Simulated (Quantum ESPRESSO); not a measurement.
# Carriers in GaP, part 3 of 6

How do electrons and holes move in GaP? Find the band edges, their curvature and the transport coefficients against doping.

Quantum ESPRESSO 7.5; DFT PBEsol, scalar-relativistic, plane waves, GBRV ultrasoft pseudopotentials.

So far, gap on the ground-state mesh (eV): step 2 (a first look on a coarse mesh) 1.51; step 3 (relaxing the structure) 1.49. The relaxed cell has a = 5.430 Å (conventional setting).

## 4. Ground state

The self-consistent density of the unstrained cell, on which its band runs build.

Input file scf.in:

```
&control
   calculation = 'scf'
   prefix = 'x'
   outdir = './tmp'
   pseudo_dir = './pseudo'
   tprnfor = .true.
   tstress = .true.
/
&system
   ibrav = 0
   nat = 2
   ntyp = 2
   ecutwfc = 45.0
   ecutrho = 270.0
   occupations = 'fixed'
   nbnd = 14
/
&electrons
   conv_thr = 1.0d-12
   mixing_beta = 0.7
   electron_maxstep = 100
/
ATOMIC_SPECIES
 P      30.9738  P.upf
 Ga     69.7230  Ga.upf
CELL_PARAMETERS angstrom
     0.000000000    2.714873464    2.714873464
     2.714873464    0.000000000    2.714873464
     2.714873464    2.714873464    0.000000000
ATOMIC_POSITIONS crystal
 P      0.000000000   0.000000000   0.000000000
 Ga     0.250000000   0.250000000   0.250000000
K_POINTS automatic
 8 8 8 0 0 0
```

Started as:

```bash
$ OMP_NUM_THREADS=1 mpirun -n 4 pw.x -nk 4 -in scf.in > scf.out
```

What it wrote:

```text
[banner, memory and clock lines left out]
Program PWSCF v.7.5

     Message from routine setup:
     using ibrav=0 with symmetry is DISCOURAGED, use correct ibrav instead

     G-vector sticks info

     bravais-lattice index     =            0
     lattice parameter (alat)  =       7.2554  a.u.
     unit-cell volume          =     270.0694 (a.u.)^3
     number of atoms/cell      =            2
     number of atomic types    =            2
     number of electrons       =        24.00
     number of Kohn-Sham states=           14
     kinetic-energy cutoff     =      45.0000  Ry
     charge density cutoff     =     270.0000  Ry
     scf convergence threshold =      1.0E-12
     mixing beta               =       0.7000
     number of iterations used =            8  plain     mixing
     Exchange-correlation= SLA  PW   PSX  PSC
                           (   1   4  10   8   0   0   0)

     celldm(1)=   7.255435  celldm(2)=   0.000000  celldm(3)=   0.000000
     celldm(4)=   0.000000  celldm(5)=   0.000000  celldm(6)=   0.000000

     crystal axes: (cart. coord. in units of alat)
               a(1) = (   0.000000   0.707107   0.707107 )
               a(2) = (   0.707107   0.000000   0.707107 )
               a(3) = (   0.707107   0.707107   0.000000 )

     reciprocal axes: (cart. coord. in units 2 pi/alat)
               b(1) = ( -0.707107  0.707107  0.707107 )
               b(2) = (  0.707107 -0.707107  0.707107 )
               b(3) = (  0.707107  0.707107 -0.707107 )

     PseudoPot. # 1 for P  read from file:
     ./pseudo/P.upf
     Pseudo is Ultrasoft + core correction, Zval =  5.0
     Using radial grid of  903 points,  6 beta functions with:
                l(1) =   0
                l(2) =   0
                l(3) =   1
                l(4) =   1
                l(5) =   2
                l(6) =   2
     Q(r) pseudized with  8 coefficients,  rinner =    1.300   1.300   1.300
                                                       1.300   1.300

     PseudoPot. # 2 for Ga read from file:
     ./pseudo/Ga.upf
     Pseudo is Ultrasoft + core correction, Zval = 19.0
     Using radial grid of  871 points,  6 beta functions with:
                l(1) =   0
                l(2) =   0
                l(3) =   1
                l(4) =   1
                l(5) =   2
                l(6) =   2
     Q(r) pseudized with  8 coefficients,  rinner =    1.250   1.250   1.250
                                                       1.250   1.250

     atomic species   valence    mass     pseudopotential
     P                 5.00    30.97380     P ( 1.00)
     Ga               19.00    69.72300     Ga( 1.00)

     24 Sym. Ops. (no inversion) found

   Cartesian axes

     site n.     atom                  positions (alat units)
         1        P      tau(   1) = (   0.0000000   0.0000000   0.0000000  )
         2        Ga     tau(   2) = (   0.3535534   0.3535534   0.3535534  )

     number of k points=    29
                       cart. coord. in units 2pi/alat
        k(    1) = (   0.0000000   0.0000000   0.0000000), wk =   0.0039062
        k(    2) = (   0.0883883   0.0883883  -0.0883883), wk =   0.0312500
        k(    3) = (   0.1767767   0.1767767  -0.1767767), wk =   0.0312500
        k(    4) = (   0.2651650   0.2651650  -0.2651650), wk =   0.0312500
        k(    5) = (  -0.3535534  -0.3535534   0.3535534), wk =   0.0156250
        k(    6) = (   0.1767767   0.0000000   0.0000000), wk =   0.0234375
        k(    7) = (   0.2651650   0.0883883  -0.0883883), wk =   0.0937500
        k(    8) = (   0.3535534   0.1767767  -0.1767767), wk =   0.0937500
        k(    9) = (  -0.2651650  -0.4419417   0.4419417), wk =   0.0937500
        k(   10) = (  -0.1767767  -0.3535534   0.3535534), wk =   0.0937500
        k(   11) = (  -0.0883883  -0.2651650   0.2651650), wk =   0.0937500
        k(   12) = (   0.0000000  -0.1767767   0.1767767), wk =   0.0468750
        k(   13) = (   0.3535534   0.0000000   0.0000000), wk =   0.0234375
        k(   14) = (   0.4419417   0.0883883  -0.0883883), wk =   0.0937500
        k(   15) = (  -0.1767767  -0.5303301   0.5303301), wk =   0.0937500
        k(   16) = (  -0.0883883  -0.4419417   0.4419417), wk =   0.0937500
[...]
k(   22) = (   0.3535534   0.1767767   0.0000000), wk =   0.0937500
        k(   23) = (  -0.2651650  -0.4419417   0.6187184), wk =   0.1875000
        k(   24) = (  -0.1767767  -0.3535534   0.5303301), wk =   0.0937500
        k(   25) = (  -0.1767767  -0.5303301   0.7071068), wk =   0.0937500
        k(   26) = (  -0.0883883  -0.4419417   0.6187184), wk =   0.1875000
        k(   27) = (   0.0000000  -0.3535534   0.5303301), wk =   0.0937500
        k(   28) = (  -0.7071068   0.1767767  -0.0000000), wk =   0.0468750
        k(   29) = (  -0.7071068   0.3535534   0.0000000), wk =   0.0234375

     Dense  grid:    20179 G-vectors     FFT dimensions: (  40,  40,  40)

     Smooth grid:    11017 G-vectors     FFT dimensions: (  32,  32,  32)

     Initial potential from superposition of free atoms

     starting charge      22.9998, renormalised to      24.0000
     Starting wfcs are   16 randomized atomic wfcs

     per-process dynamical memory:    34.5 Mb

     Self-consistent Calculation

     iteration #  1     ecut=    45.00 Ry     beta= 0.70
     Davidson diagonalization with overlap
     ethr =  1.00E-02,  avg # of iterations =  3.1

     total energy              =    -425.72860084 Ry
     estimated scf accuracy    <       7.21940546 Ry

     iteration #  2     ecut=    45.00 Ry     beta= 0.70
     Davidson diagonalization with overlap
     ethr =  1.00E-02,  avg # of iterations =  3.1

     total energy              =    -429.77900902 Ry
     estimated scf accuracy    <       7.25844447 Ry

     iteration #  3     ecut=    45.00 Ry     beta= 0.70
     Davidson diagonalization with overlap
     ethr =  1.00E-02,  avg # of iterations =  2.4

     total energy              =    -430.54944982 Ry
     estimated scf accuracy    <       0.51000896 Ry

     iteration #  4     ecut=    45.00 Ry     beta= 0.70
     Davidson diagonalization with overlap
     ethr =  2.13E-03,  avg # of iterations =  1.3

     total energy              =    -430.50433998 Ry
     estimated scf accuracy    <       0.14357580 Ry

     iteration #  5     ecut=    45.00 Ry     beta= 0.70
     Davidson diagonalization with overlap
     ethr =  5.98E-04,  avg # of iterations =  2.0

     total energy              =    -430.52938199 Ry
     estimated scf accuracy    <       0.00331356 Ry

     iteration #  6     ecut=    45.00 Ry     beta= 0.70
     Davidson diagonalization with overlap
[...]
estimated scf accuracy    <       0.00002032 Ry

     iteration #  9     ecut=    45.00 Ry     beta= 0.70
     Davidson diagonalization with overlap
     ethr =  8.47E-08,  avg # of iterations =  2.9

     total energy              =    -430.53102202 Ry
     estimated scf accuracy    <       0.00000070 Ry

     iteration # 10     ecut=    45.00 Ry     beta= 0.70
     Davidson diagonalization with overlap
     ethr =  2.90E-09,  avg # of iterations =  4.4

     total energy              =    -430.53102257 Ry
     estimated scf accuracy    <       0.00000013 Ry

     iteration # 11     ecut=    45.00 Ry     beta= 0.70
     Davidson diagonalization with overlap
     ethr =  5.49E-10,  avg # of iterations =  3.4

     total energy              =    -430.53102261 Ry
     estimated scf accuracy    <          7.8E-09 Ry

     iteration # 12     ecut=    45.00 Ry     beta= 0.70
     Davidson diagonalization with overlap
     ethr =  3.26E-11,  avg # of iterations =  4.3

     total energy              =    -430.53102261 Ry
     estimated scf accuracy    <          1.4E-09 Ry

     iteration # 13     ecut=    45.00 Ry     beta= 0.70
     Davidson diagonalization with overlap
     ethr =  5.71E-12,  avg # of iterations =  3.1

     total energy              =    -430.53102261 Ry
     estimated scf accuracy    <          1.3E-10 Ry

     iteration # 14     ecut=    45.00 Ry     beta= 0.70
     Davidson diagonalization with overlap
     ethr =  5.34E-13,  avg # of iterations =  3.6

     total energy              =    -430.53102261 Ry
     estimated scf accuracy    <          8.0E-12 Ry

     iteration # 15     ecut=    45.00 Ry     beta= 0.70
     Davidson diagonalization with overlap
     ethr =  1.00E-13,  avg # of iterations =  2.7

     End of self-consistent calculation

          k = 0.0000 0.0000 0.0000 (  1411 PWs)   bands (ev):

   -86.0833 -86.0833 -86.0833  -6.7303  -6.7303  -6.7303  -6.6251  -6.6251
    -4.8225   7.7888   7.7888   7.7888   9.6233  11.6085

          k = 0.0884 0.0884-0.0884 (  1387 PWs)   bands (ev):

   -86.0830 -86.0830 -86.0829  -6.7455  -6.7254  -6.7254  -6.6251  -6.6251
    -4.6150   6.1347   7.5514   7.5514  10.2277  11.9663

          k = 0.1768 0.1768-0.1768 (  1375 PWs)   bands (ev):

   -86.0829 -86.0829 -86.0825  -6.7782  -6.7147  -6.7147  -6.6238  -6.6238
    -4.0270   3.8516   7.1078   7.1078   9.8996  12.4746

          k = 0.2652 0.2652-0.2652 (  1377 PWs)   bands (ev):

   -86.0828 -86.0828 -86.0827  -6.8073  -6.7067  -6.7067  -6.6198  -6.6198
    -3.2026   1.9214   6.7665   6.7665   9.5360  12.5059

          k =-0.3536-0.3536 0.3536 (  1380 PWs)   bands (ev):

   -86.0829 -86.0829 -86.0826  -6.8186  -6.7042  -6.7042  -6.6173  -6.6173
    -2.6908   1.0301   6.6440   6.6440   9.4055  12.4282

          k = 0.1768 0.0000 0.0000 (  1387 PWs)   bands (ev):

   -86.0830 -86.0830 -86.0829  -6.7548  -6.7207  -6.7207  -6.6295  -6.6217
    -4.5463   6.2283   7.1186   7.1186  10.7417  11.2284

          k = 0.2652 0.0884-0.0884 (  1370 PWs)   bands (ev):

   -86.0828 -86.0828 -86.0825  -6.7804  -6.7117  -6.7095  -6.6329  -6.6185
    -4.0844   4.4686   6.6202   6.6526  10.6748  11.6579

          k = 0.3536 0.1768-0.1768 (  1382 PWs)   bands (ev):

   -86.0829 -86.0829 -86.0828  -6.8058  -6.7047  -6.7002  -6.6311  -6.6156
    -3.3210   2.5239   6.0647   6.3261  10.4697  12.1466

          k =-0.2652-0.4419 0.4419 (  1383 PWs)   bands (ev):

   -86.0829 -86.0828 -86.0828  -6.8196  -6.7017  -6.6971  -6.6247  -6.6160
    -2.6118   1.2345   5.6224   6.3219  10.3254  12.1771

          k =-0.1768-0.3536 0.3536 (  1378 PWs)   bands (ev):

   -86.0828 -86.0828 -86.0827  -6.8154  -6.7022  -6.6997  -6.6217  -6.6202
    -2.7971   1.5429   5.4631   6.5987  10.4033  12.3629

          k =-0.0884-0.2652 0.2652 (  1374 PWs)   bands (ev):

   -86.0828 -86.0828 -86.0827  -6.7947  -6.7082  -6.7064  -6.6276  -6.6203
    -3.6001   3.1394   5.6644   7.0686  10.6773  12.6241

          k = 0.0000-0.1768 0.1768 (  1375 PWs)   bands (ev):

   -86.0830 -86.0828 -86.0826  -6.7665  -6.7196  -6.7153  -6.6282  -6.6222
    -4.2802   4.9836   6.3925   7.5133  10.8088  12.0138

          k = 0.3536 0.0000 0.0000 (  1355 PWs)   bands (ev):

   -86.0826 -86.0826 -86.0824  -6.8025  -6.6966  -6.6966  -6.6426  -6.6136
    -3.7606   4.0843   6.0588   6.0588   9.8563  11.4344

          k = 0.4419 0.0884-0.0884 (  1375 PWs)   bands (ev):

   -86.0828 -86.0828 -86.0827  -6.8219  -6.6882  -6.6852  -6.6465  -6.6102
    -3.1108   2.7770   5.3141   5.7195   9.9976  11.3540

          k =-0.1768-0.5303 0.5303 (  1374 PWs)   bands (ev):

   -86.0828 -86.0827 -86.0827  -6.8297  -6.6894  -6.6809  -6.6412  -6.6118
    -2.3650   1.5692   4.4628   5.7045  10.1381  12.6685

          k =-0.0884-0.4419 0.4419 (  1371 PWs)   bands (ev):

   -86.0828 -86.0827 -86.0826  -6.8253  -6.6945  -6.6840  -6.6316  -6.6194
    -2.2287   1.3937   4.0132   6.0142  10.4181  13.4035

          k = 0.0000-0.3536 0.3536 (  1368 PWs)   bands (ev):

[...]
k = 0.5303-0.0000 0.0000 (  1363 PWs)   bands (ev):

[...]
k =-0.0884-0.6187 0.6187 (  1368 PWs)   bands (ev):

[...]
k = 0.0000-0.5303 0.5303 (  1360 PWs)   bands (ev):

[...]
k =-0.7071 0.0000 0.0000 (  1362 PWs)   bands (ev):

[...]
k = 0.3536 0.1768 0.0000 (  1371 PWs)   bands (ev):

   -86.0829 -86.0828 -86.0825  -6.8024  -6.7022  -6.6979  -6.6369  -6.6155
[...]
k =-0.2652-0.4419 0.6187 (  1379 PWs)   bands (ev):

   -86.0829 -86.0828 -86.0827  -6.8187  -6.6983  -6.6882  -6.6347  -6.6157
[...]
k =-0.1768-0.3536 0.5303 (  1382 PWs)   bands (ev):

   -86.0830 -86.0828 -86.0827  -6.8247  -6.6978  -6.6849  -6.6308  -6.6175
[...]
k =-0.1768-0.5303 0.7071 (  1377 PWs)   bands (ev):

   -86.0829 -86.0827 -86.0827  -6.8341  -6.6837  -6.6745  -6.6485  -6.6094
    -2.4484   1.8945   4.6374   5.2260  10.5169  11.1676

          k =-0.0884-0.4419 0.6187 (  1380 PWs)   bands (ev):

   -86.0829 -86.0828 -86.0827  -6.8346  -6.6882  -6.6710  -6.6428  -6.6139
    -1.8969   1.2709   3.9641   5.0350  10.9216  12.6133

          k = 0.0000-0.3536 0.5303 (  1375 PWs)   bands (ev):

   -86.0829 -86.0827 -86.0826  -6.8281  -6.6941  -6.6757  -6.6366  -6.6182
    -2.0889   1.4801   3.8066   5.4019  11.3355  13.2204

          k =-0.7071 0.1768-0.0000 (  1370 PWs)   bands (ev):

   -86.0827 -86.0827 -86.0826  -6.8459  -6.6746  -6.6666  -6.6518  -6.6076
    -1.7143   1.0284   4.5367   4.6066  10.4274  10.6451

          k =-0.7071 0.3536 0.0000 (  1384 PWs)   bands (ev):

   -86.0830 -86.0828 -86.0828  -6.8349  -6.6898  -6.6673  -6.6416  -6.6160
    -1.6632   1.1435   4.1094   4.2594  12.3886  12.6612

     highest occupied, lowest unoccupied level (ev):     7.7888    9.2826

!    total energy              =    -430.53102261 Ry
     estimated scf accuracy    <          1.2E-14 Ry

     The total energy is the sum of the following terms:
     one-electron contribution =    -395.23905922 Ry
     hartree contribution      =     205.94948080 Ry
     xc contribution           =     -53.91327851 Ry
     ewald contribution        =    -187.32816569 Ry

     convergence has been achieved in  15 iterations

     Forces acting on atoms (cartesian axes, Ry/au):

     atom    1 type  1   force =     0.00000000    0.00000000    0.00000000
     atom    2 type  2   force =    -0.00000000   -0.00000000    0.00000000

     Total force =     0.000000     Total SCF correction =     0.000000

     Computing stress (Cartesian axis) and pressure

          total   stress  (Ry/bohr**3)                   (kbar)     P=       -0.22
  -0.00000151  -0.00000000  -0.00000000           -0.22       -0.00       -0.00
  -0.00000000  -0.00000151  -0.00000000           -0.00       -0.22       -0.00
  -0.00000000  -0.00000000  -0.00000151           -0.00       -0.00       -0.22

     XML data file, charge density, pseudopotentials, collected wavefunctions
```

Run time: 5.2 s. Hardware: 4 MPI ranks of Intel Xeon Platinum 8559C (Emerald Rapids), shared host; peak memory 0.08 GiB.

This step gave:

```yaml
pressure: -0.02200 GPa
```

At this level the gap is 1.49 eV on the k-mesh of the self-consistent run, which can miss the band edges.

(Continued in part 4 of 6.)

[Launcher and loader lines and one remark on files are left out of these logs.]

[Logs are printed without paths, hosts, clocks, repeated set-up lines and the standing remarks that a program may print on its own settings, such as how far it seeks lower states.]

[Hosts, paths, dates, database ids (printed as entryN), source tags and the programs' standing remarks are cut or masked in the printed files.]
